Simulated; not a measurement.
# A frame of glassy nearly rigid 77ZrO2-23SiO2 (mol %) from 1800 K (90 atoms): where an added charge goes, part 2 of 4

Does an extra electron or hole in a frame of glassy nearly rigid 77ZrO2-23SiO2 (mol %) from 1800 K (90 atoms) stay spread out, or do the atoms trap it?

Kohn-Sham DFT, PBE, PAW (set soft_1), plane waves.

The cell: 23 Zr, 7 Si and 60 O. The starting topology of bonds comes from the classical model. Only the Γ point is sampled, in a cell whose shortest periodic width is 11 Å.

So far. Step 2 (Single point at the start): The r.m.s. force at the start is 1.9 eV/Å. Step 3 (Relaxation): The relaxation converged after 13 steps, 18.1 eV below its start, with a largest force component of 0.034 eV/Å.

**4. Single point at the relaxed geometry**

One more single point at the end of the walk gives the fuller output and checks the residual forces.

File input.yaml:

```yaml
crystal:
  lattice:
    - [10.716, 0.0, 0.0]
    - [0.0, 10.716, 0.0]
    - [0.0, 0.0, 10.716]
  atoms:
    - { symbol: Zr, position: [0.18174, 0.82742, 0.31939] }
    - { symbol: Zr, position: [0.99405, 0.33526, 0.42042] }
    - { symbol: Zr, position: [0.29741, 0.66075, 0.62771] }
    - { symbol: Zr, position: [0.4718, 0.80119, 0.40414] }
    - { symbol: Zr, position: [0.11564, 0.12127, 0.21606] }
    - { symbol: Zr, position: [0.69274, 0.71711, 0.63108] }
    [... 78 atom lines left out ...]
    - { symbol: O, position: [0.3082, 0.96516, 0.98872] }
    - { symbol: O, position: [0.98344, 0.46378, 0.0307] }
    - { symbol: O, position: [0.24962, 0.10892, 0.5914] }
    - { symbol: O, position: [0.59758, 0.61737, 0.78374] }
    - { symbol: O, position: [0.41145, 0.08149, 0.77674] }
    - { symbol: O, position: [0.125, 0.14201, 0.86248] }
kpoints:
  mp_grid: { grid: [1, 1, 1] }
hamiltonian:
  xc: pbe
  pseudopotentials: { kind: paw, paw: { folder: soft_1 } }
scf:
  occupations: { method: fermi_dirac, width: 0.155 }
output:
  forces: true
  stress: true
  populations: intrinsic
  dos:
    method: { smearing: { sigma: 0.08 } }
    de: 0.1
    projected: { site_lists: { O: [O], Si: [Si], Zr: [Zr] } }
  eigenvalues: true
  write_density: true
  write_potential: true
  volumetric_format: npy
  elf: true
```

Started as:

```console
$ dft run input.yaml --threads 4 --pin off --max-ram 8192MiB --backend cpu --events-out ev --progress --plain --runs-dir out
```

Numbers of over 12 decimals in the logs are rounded to 6 here.

Log:

```text
[...]
Crystal: 90 atoms, lattice volume = 1230.547 Å³
Basis set: ecut = 420 eV, 23871 PW (Γ), exchange–correlation on 144×144×144 points (8 copies of the dense FFT grid, shifted against one another)
Bands: 430, of which v1, the nominal top of the filled ones, is band 332 counted from 1 (331 counted from 0)
Symmetry: 1 space group operations
[...]
k-points: 1
[...]
SCF iter   1: F=—  HF=-134885.126256 eV  |F-HF|=—  |Δ(HF+E_count)|=         —  Δρ=6.65e-2  dr2=1.19e2  ethr=3.10e-3  ⟨swp⟩=6.0  Hψ=1611  notcnv=0
[...]
SCF iter  15: F=-134858.333699 eV  HF=-134858.333699 eV  |F-HF|=2.61e-8  |Δ(HF+E_count)|=   6.25e-8  Δρ=2.29e-6  dr2=5.98e-8  ethr=1.51e-11  ⟨swp⟩=8.0  Hψ=2462  notcnv=0
SCF 1 converged in 15 iterations: F = -134858.333699 eV  dr2 = 5.98e-8
[...]
SCF converged after 15 iterations
Free energy (F): -134858.333699 eV
[...]
Internal energy: -134858.333537 eV  (E = F + TS)
E sigma→0 (E₀):  -134858.333618 eV
Entropy (-TS):   -0.000162 eV (-0.002 meV/atom)
Fermi energy:    8.645535 eV
[...]
--- Forces (eV/Å), atoms counted from 1 ---
  atom   1  Zr     0.00026440    -0.00613373    -0.00923032
  atom   2  Zr    -0.00091617    -0.00861200    -0.02759565
  atom   3  Zr     0.00588629     0.00797781    -0.00197810
  atom   4  Zr     0.00094838    -0.00852346    -0.01485011
  atom   5  Zr     0.03392140    -0.01108290    -0.01564727
  atom   6  Zr    -0.00173804     0.00269171     0.00110215
  atom   7  Zr    -0.00325229     0.00719737     0.00928701
  atom   8  Zr    -0.00014117    -0.00987142     0.01164320
  atom   9  Zr    -0.00850783     0.00432238     0.00437713
  atom  10  Zr     0.00167701    -0.00441075     0.00125111
  atom  11  Zr    -0.00140211     0.00333376     0.01198881
  atom  12  Zr    -0.01416326    -0.01235117    -0.00387583
  atom  13  Zr     0.00477317     0.00192615     0.00035689
  atom  14  Zr     0.01249003    -0.00095034     0.00768637
[...]
atom  89  O      0.00020162    -0.00396209     0.00126452
  atom  90  O      0.00831235    -0.00665790    -0.00584473
  max |Σ_I F_I| component: 8.83e-5 eV/Å
--- Stress (GPa, compression-positive) ---
       -0.723970       1.044882       2.402345
        1.044883      -0.465637       0.310445
        2.402344       0.310445      -1.748868
  P = ⅓ Tr σ = -0.9795 GPa (-9.795 kbar)
--- Band table (eV) ---
[...]
--- intrinsic populations: 90 sites ---
  site symbol       q [e]
     0     Zr     10.5317
     1     Zr     10.4684
     2     Zr     10.4493
[...]
89      O      6.6677
  spilling = 0.000000 (of n_electrons = 664.000000)
```

It took 33 s on 4 threads of Arm Neoverse V2, shared host; peak memory 1.7 GiB; 2.1 min of CPU time.

Numbers from this run:

- free energy: -134858.3337 eV
- free energy per atom: -1498.4259 eV/atom
- SCF cycles: 15
- pressure: -0.9795 GPa
- r.m.s. force component: 0.00785 eV/Å
- longest force: 0.03897 eV/Å
- Fermi energy: 8.646 eV
- gap (highest filled to lowest empty level): 3.756 eV

Intrinsic-atomic-orbital charges by element and coordination:

| element | coordination | atoms | mean charge (e) | spread | least | most |
| --- | --- | --- | --- | --- | --- | --- |
| O | all | 60 | -0.760 | 0.056 | -0.852 | -0.623 |
| O | 2 | 15 | -0.737 | 0.0765 | -0.852 | -0.623 |
| O | 3 | 41 | -0.768 | 0.0447 | -0.850 | -0.691 |
| O | 4 | 4 | -0.768 | 0.0434 | -0.843 | -0.739 |
| Si | all | 7 | 1.59 | 0.0235 | 1.56 | 1.64 |
| Zr | all | 23 | 1.50 | 0.0297 | 1.45 | 1.55 |
| Zr | 5 | 4 | 1.51 | 0.0245 | 1.47 | 1.54 |
| Zr | 6 | 13 | 1.50 | 0.0325 | 1.45 | 1.55 |
| Zr | 7 | 5 | 1.48 | 0.0135 | 1.47 | 1.51 |
| Zr | 8 | 1 | 1.54 | 0 | 1.54 | 1.54 |

States in the cell by windows of 1 eV, zero at the Fermi level; the larger projections on atomic orbitals stand beside the total:

| from (eV) | to (eV) | total | O p | Zr d |
| --- | --- | --- | --- | --- |
| -14 | -11 | 0.0 | 0.0 | 0.0 |
| -11 | -10 | 2.0 | 1.3 | 0.0 |
| -10 | -9 | 2.0 | 1.3 | 0.1 |
| -9 | -8 | 8.2 | 5.1 | 0.6 |
| -8 | -7 | 6.1 | 4.2 | 0.6 |
| -7 | -6 | 37.4 | 27.0 | 5.2 |
| -6 | -5 | 67.1 | 49.5 | 13.6 |
| -5 | -4 | 76.0 | 61.1 | 10.8 |
| -4 | -3 | 84.5 | 73.9 | 7.1 |
| -3 | -2 | 73.9 | 68.6 | 3.4 |
| -2 | -1 | 2.9 | 2.8 | 0.1 |
| -1 | 1 | 0.0 | 0.0 | 0.0 |
| 1 | 2 | 5.6 | 0.7 | 4.6 |
| 2 | 3 | 55.5 | 5.8 | 45.8 |
| 3 | 4 | 56.4 | 8.2 | 42.3 |
| 4 | 5 | 46.8 | 7.9 | 30.5 |

The curve was stored every 0.10 eV, coarse against its broadening of 0.08 eV, so these counts are rough.

Between -26 and -14 eV lie 120 more states.

The stored curve holds about 480 of the 664 electrons; the rest, give or take the few that broadening carries across the Fermi level, lie in deeper levels below its range.

The levels nearest the highest filled one (over half full), pooled over k-points and spins:

| level less the highest filled one (eV) | occupation |
| --- | --- |
| -0.232 | 2 |
| -0.225 | 2 |
| -0.163 | 2 |
| -0.125 | 2 |
| -0.0956 | 2 |
| 0 | 2 |
| 3.76 | 0 |
| 3.80 | 0 |
| 3.91 | 0 |
| 3.98 | 0 |
| 4.02 | 0 |
| 4.14 | 0 |

Valence density in the bc plane at fractional x = 0.710, with atoms of Zr and Si and O within 0.2 Å of it. It is the smooth field of the valence electrons, not physical close to the nuclei.

Values in e/Å³, 13 rows by 16 columns, each cell a mean:
```
0.1 0.0 0.0 0.0 0.0 0.1 0.1 0.3 2.0 2.9 0.4 0.0 0.1 0.2 0.5 0.6
1.1 0.5 0.6 0.1 0.1 0.5 0.9 0.4 0.3 0.3 0.1 0.1 0.1 0.3 2.8 3.7
0.8 2.0 3.0 0.4 0.1 0.3 0.5 0.3 0.3 0.3 0.2 0.1 0.3 0.4 1.8 2.5
0.1 0.5 0.7 0.2 0.0 0.0 0.0 0.1 0.2 0.2 0.3 0.9 0.5 0.2 0.2 0.1
0.1 0.2 0.2 0.1 0.0 0.0 0.0 0.0 0.0 0.1 1.5 3.9 2.3 0.2 0.0 0.0
0.5 3.2 2.0 0.2 0.0 0.1 0.1 0.1 0.1 0.3 0.8 2.0 1.1 0.2 0.1 0.0
0.7 3.3 1.8 0.1 0.1 0.2 0.3 0.2 0.9 2.1 0.7 0.2 1.0 1.5 0.3 0.2
3.1 0.8 0.1 0.0 0.0 0.2 0.3 0.3 0.5 0.8 0.3 0.2 0.9 1.3 0.5 2.5
2.9 0.9 0.2 0.1 0.0 0.3 2.2 1.8 0.2 0.1 0.1 0.1 0.1 0.1 0.3 2.3
0.5 2.9 3.2 0.3 0.0 0.4 4.0 3.1 0.3 0.1 0.4 0.3 0.1 0.1 0.1 0.2
0.2 2.0 2.3 0.3 0.0 0.1 0.4 0.4 0.1 0.2 0.7 0.8 0.5 0.2 0.1 0.1
0.0 0.1 0.1 0.1 0.1 0.1 0.1 0.2 0.2 0.2 0.2 0.8 1.3 0.4 0.2 0.1
0.0 0.0 0.0 0.0 0.1 0.0 0.0 0.2 1.9 3.0 0.5 0.2 0.3 0.5 0.5 0.1
```
Columns run along b (10.7 Å), rows up along c (10.7 Å). Atoms in or near the plane, at fractional coordinates: Zr at (0.72, 0.63), Zr at (0.94, 0.85), Zr at (0.00, 0.38), Si at (0.52, 0.85), Si at (0.44, 0.43), O at (0.57, 0.99), O at (0.10, 0.53), O at (0.12, 0.23), O at (0.42, 0.28).

Electrostatic potential energy in the bc plane at fractional x = 0.710, with atoms of Zr and Si and O within 0.2 Å of it. With pseudopotentials it is smooth inside the atoms' cores, unlike the true potential.

Values in eV, 13 rows by 16 columns, each cell a mean:
```
  4  11  13  13  14  14  12   7 -13 -17   9  11  11   8  -1  -6
-16   6   8  13  14  11   3 -15 -18 -11  10  13  11  -1 -36 -41
 -7 -11 -20  10  13  13   9  -8 -18  -6   9  11  10   3 -25 -32
  9   7   2   7  10  13  13  10   8   8   1 -12  -3   8   7   5
 12  10   6   6  10  12  13  13  12   6 -24 -42 -32   3  11  12
  9 -17  -7  11  12  12  11  10  11   8  -8 -28 -15   7  12  12
  0 -18  -5  13  13   9 -10 -17  -3 -12   5   8   0  -4   9   4
-37  -9  10  13  13   6 -19 -17  -8   4  11  10   3  -2   0 -33
-36  -9  10  13  14  11 -13 -13   9  13  12  10  10  10   1 -31
  3 -16 -17  12  14  11 -22 -17  11  13  10   9   9  10  10   5
 12  -6 -10  11  13  12   7   3   6  10   5  -2  -6   5  11  13
 14  13  12  13  13  12   7   2   5   9   7 -13 -23  -1  11  13
 12  12  13  13  14  13  11   9  -7 -16   7   4   1   6   9  12
```
Columns run along b (10.7 Å; values clipped at the 3rd and 97th percentile), rows up along c (10.7 Å). Atoms in or near the plane, at fractional coordinates: Zr at (0.72, 0.63), Zr at (0.94, 0.85), Zr at (0.00, 0.38), Si at (0.52, 0.85), Si at (0.44, 0.43), O at (0.57, 0.99), O at (0.10, 0.53), O at (0.12, 0.23), O at (0.42, 0.28).

The highest filled and lowest empty levels differ by 3.76 eV (at Γ alone); a semilocal functional tends to put such gaps too low. In a disordered cell it changes from sample to sample, and tail or defect levels can set it. Mean intrinsic-atomic-orbital charges: O -0.76, Si +1.59, Zr +1.50 e. The largest share in the top eV of filled states is O p (94 % of the projected weight), and in the lowest eV of empty states Zr d (85 % of the projected weight).

**5. An extra electron, atoms held**

The electron count changes by one with the atoms held: a vertical process, on a uniform background, with spin and a narrow Fermi–Dirac smearing. Its energy against the neutral cell hangs on the program's zero of potential.

File input.yaml:

```yaml
crystal:
  lattice:
    - [10.716, 0.0, 0.0]
    - [0.0, 10.716, 0.0]
    - [0.0, 0.0, 10.716]
  atoms:
    [... the 90 atom lines of step 4 ...]
total_charge: -1
kpoints:
  mp_grid: { grid: [1, 1, 1] }
hamiltonian:
  xc: pbe
  pseudopotentials: { kind: paw, paw: { folder: soft_1 } }
scf:
  occupations: { method: fermi_dirac, width: 0.01 }
  lower_state_search: "off"
output:
  forces: true
  stress: true
  populations: true
  dos:
    method: { smearing: { sigma: 0.15 } }
    de: 0.1
    projected: { site_lists: { O: [O], Si: [Si], Zr: [Zr] } }
  eigenvalues: true
  write_density: true
  write_potential: true
  volumetric_format: npy
magnetization:
  spin_polarized: true
  initial_magnetization: 1
```

Log:

```text
[...]
Crystal: 90 atoms, lattice volume = 1230.547 Å³
Basis set: ecut = 420 eV, 23871 PW (Γ), exchange–correlation on 144×144×144 points (8 copies of the dense FFT grid, shifted against one another)
Bands: 423, of which v1, the nominal top of the filled ones, is band 333 counted from 1 (332 counted from 0)
Symmetry: 1 space group operations
[...]
k-points: 1
[...]
Starting moments: Σ|m| = 1 μB on 90 of 90 sites
[...]
SCF iter   1: F=—  HF=-134873.823661 eV  |F-HF|=—  |Δ(HF+E_count)|=         —  Δρ=3.24e-2 (↑3.23e-2 ↓3.24e-2)  dr2=1.09e2  dr2_m=8.62e-2  M=1.000 μB ∫|m|=1.053 μB  β_m=1.00  ethr=3.10e-3  ⟨swp⟩=6.0  Hψ=2908  notcnv=0  defer=142
[...]
spin=Collinear: Resta preconditioning applied to the charge; magnetization (m = ρ↑ − ρ↓) channel mixes plain (no charge-response kernel on spin).
SCF iter   2: F=—  HF=-134860.251143 eV  |F-HF|=—  |Δ(HF+E_count)|=         —  Δρ=2.21e-2 (↑2.21e-2 ↓2.21e-2)  dr2=5.27e1  dr2_m=1.07e-2  M=1.000 μB ∫|m|=1.082 μB  β_m=0.30  ethr=3.10e-3  ⟨swp⟩=2.0  Hψ=1351  notcnv=0  defer=165
[...]
SCF iter  11: F=—  HF=-134847.766877 eV  |F-HF|=—  |Δ(HF+E_count)|=   9.75e-3  Δρ=8.44e-4 (↑8.44e-4 ↓4.87e-4)  dr2=1.69e-2  dr2_m=3.59e-3  M=0.999 μB ∫|m|=1.072 μB  β_m=0.30  ethr=1.73e-5  ⟨swp⟩=5.0  Hψ=1221  notcnv=0  defer=152
[...]
spin-set hold released at iteration 11 (site moments contracting): the magnetisation degrees of freedom join the quasi-Newton model from the next iteration; the mixer history was flushed
SCF iter  12: F=—  HF=-134847.770356 eV  |F-HF|=—  |Δ(HF+E_count)|=   3.48e-3  Δρ=4.95e-4 (↑4.95e-4 ↓3.73e-4)  dr2=4.93e-3  dr2_m=1.42e-3  M=0.999 μB ∫|m|=1.075 μB  β_m=0.49  ethr=2.53e-6  ⟨swp⟩=3.5  Hψ=730  notcnv=0  defer=152
[...]
SCF iter  23: F=-134847.780183 eV  HF=-134847.780183 eV  |F-HF|=2.33e-10  |Δ(HF+E_count)|=   3.32e-9  Δρ=2.11e-7 (↑2.11e-7 ↓1.53e-7)  dr2=2.94e-9  dr2_m=7.74e-11  M=1.000 μB ∫|m|=1.094 μB  ethr=6.52e-12  ⟨swp⟩=5.0  Hψ=4457  notcnv=0
SCF 1 converged in 23 iterations: F = -134847.780183 eV  dr2 = 2.94e-9
[...]
SCF converged after 23 iterations
Magnetization: 0.9999 μB (333.0000 up, 332.0000 down)
Absolute magnetization: 1.1004 μB (∫|ρ↑−ρ↓|, with the PAW one-centre terms)
[...]
Per-site moments (μB) at R_I (Å): [(0.00169753, 0.826903), (0.00955002, 0.808894), (0.047390, 0.843691), (0.00930303, 0.864825), (0.00161789, 0.802670), [...]
Free energy (F): -134847.780183 eV
[...]
Internal energy: -134847.766459 eV  (E = F + TS)
E sigma→0 (E₀):  -134847.773321 eV
Entropy (-TS):   -0.013724 eV (-0.152 meV/atom)
Fermi energy:    10.603129 eV
[...]
--- Forces (eV/Å), atoms counted from 1 ---
  atom   1  Zr     0.06314285    -0.20817134     0.06698456
  atom   2  Zr    -0.11660541     0.21893373    -0.22406724
  atom   3  Zr     0.25737954     0.15744003     0.41766914
  atom   4  Zr     0.10221398    -0.13235243     0.10899227
  atom   5  Zr     0.00996264    -0.07321552    -0.06617869
  atom   6  Zr    -0.23054367     0.05820369     0.06792657
  atom   7  Zr    -0.09107246    -0.21329301    -0.12626254
  atom   8  Zr    -0.02266291     0.16888348     0.09528599
  atom   9  Zr    -0.14668457    -0.10639303     0.07374286
  atom  10  Zr    -0.15174480    -0.21857456     0.06443926
  atom  11  Zr    -0.05696820    -0.41100505     0.08568669
  atom  12  Zr     0.13088798     0.25026866    -0.11318256
  atom  13  Zr     0.16593836    -0.28034971    -0.02374717
  atom  14  Zr     0.12412862    -0.21504887    -0.03517762
[...]
atom  89  O      0.01415834     0.09182898     0.10843367
  atom  90  O     -0.05552895     0.11140341    -0.00891536
  max |Σ_I F_I| component: 3.52e-5 eV/Å
--- Stress (GPa, compression-positive) ---
       -0.898506       0.883849       2.205069
        0.883850      -0.403155       0.290731
        2.205068       0.290731      -1.700024
  P = ⅓ Tr σ = -1.0006 GPa (-10.006 kbar)
--- Band table (eV) ---
[...]
--- Löwdin populations: 90 sites ---
  site symbol       q [e]    m [muB]
     0     Zr     10.5352     0.0033
     1     Zr     10.4782     0.0235
     2     Zr     10.4960     0.1184
[...]
89      O      6.6387     0.0004
  spilling = 0.005864 (of n_electrons = 665.000000)
```

It took 63 s on 4 threads; peak memory 2.8 GiB.

An extra electron, atoms held: the energy stands 10.6 eV above that of the reference, with a moment of 1.00 μB.

The levels nearest the highest filled one (over half full), pooled over k-points and spins:

| level less the highest filled one (eV) | occupation |
| --- | --- |
| -3.93 | 1 |
| -3.82 | 1 |
| -3.82 | 1 |
| 0 | 0.562 |
| 0.005 | 0.438 |
| 0.0927 | 0 |
| 0.107 | 0 |
| 0.161 | 0 |

Spin density in the bc plane at fractional x = 0.710, with atoms of Zr and Si and O within 0.2 Å of it.

Ten even steps from '0' (-0.001 e/Å³) to '9' (0.052 e/Å³), each cell a mean:
```
000000000000000000000000000000
000000000000000000000000000000
000000000000000000000000011100
100000000000000000000000001001
100000000000000000000000000001
000000000000000000000000000000
000000000000000000000220000000
000000000000000000120321210000
000000000000000001352139721000
000000000000000000111424421000
000000000000000000001420000000
000000000000000000000100000000
000000000000000000000000000000
000000000000000000000000000001
010000000000000000000000000000
000000000000000000000000000000
000000000000000000000000000000
000000000000000000000000000000
000000000000000000000000000000
000000000000100000000000000000
000000000001220000000000000000
000000000001220000000000010000
000000000000000000000010000000
000000000000000000000010000000
```
Columns run along b (10.7 Å), rows up along c (10.7 Å). Atoms in or near the plane, at fractional coordinates: Zr at (0.72, 0.63), Zr at (0.94, 0.85), Zr at (0.00, 0.38), Si at (0.52, 0.85), Si at (0.44, 0.43), O at (0.57, 0.99), O at (0.10, 0.53), O at (0.12, 0.23), O at (0.42, 0.28).

(Part 2 of 4 ends here.)

[Logs are printed without paths, hosts, clocks, repeated set-up lines and the standing remarks that a program may print on its own settings, such as how far it seeks lower states.]

[Hosts, paths, dates, database ids (printed as entryN), source tags and the programs' standing remarks are cut or masked in the printed files.]
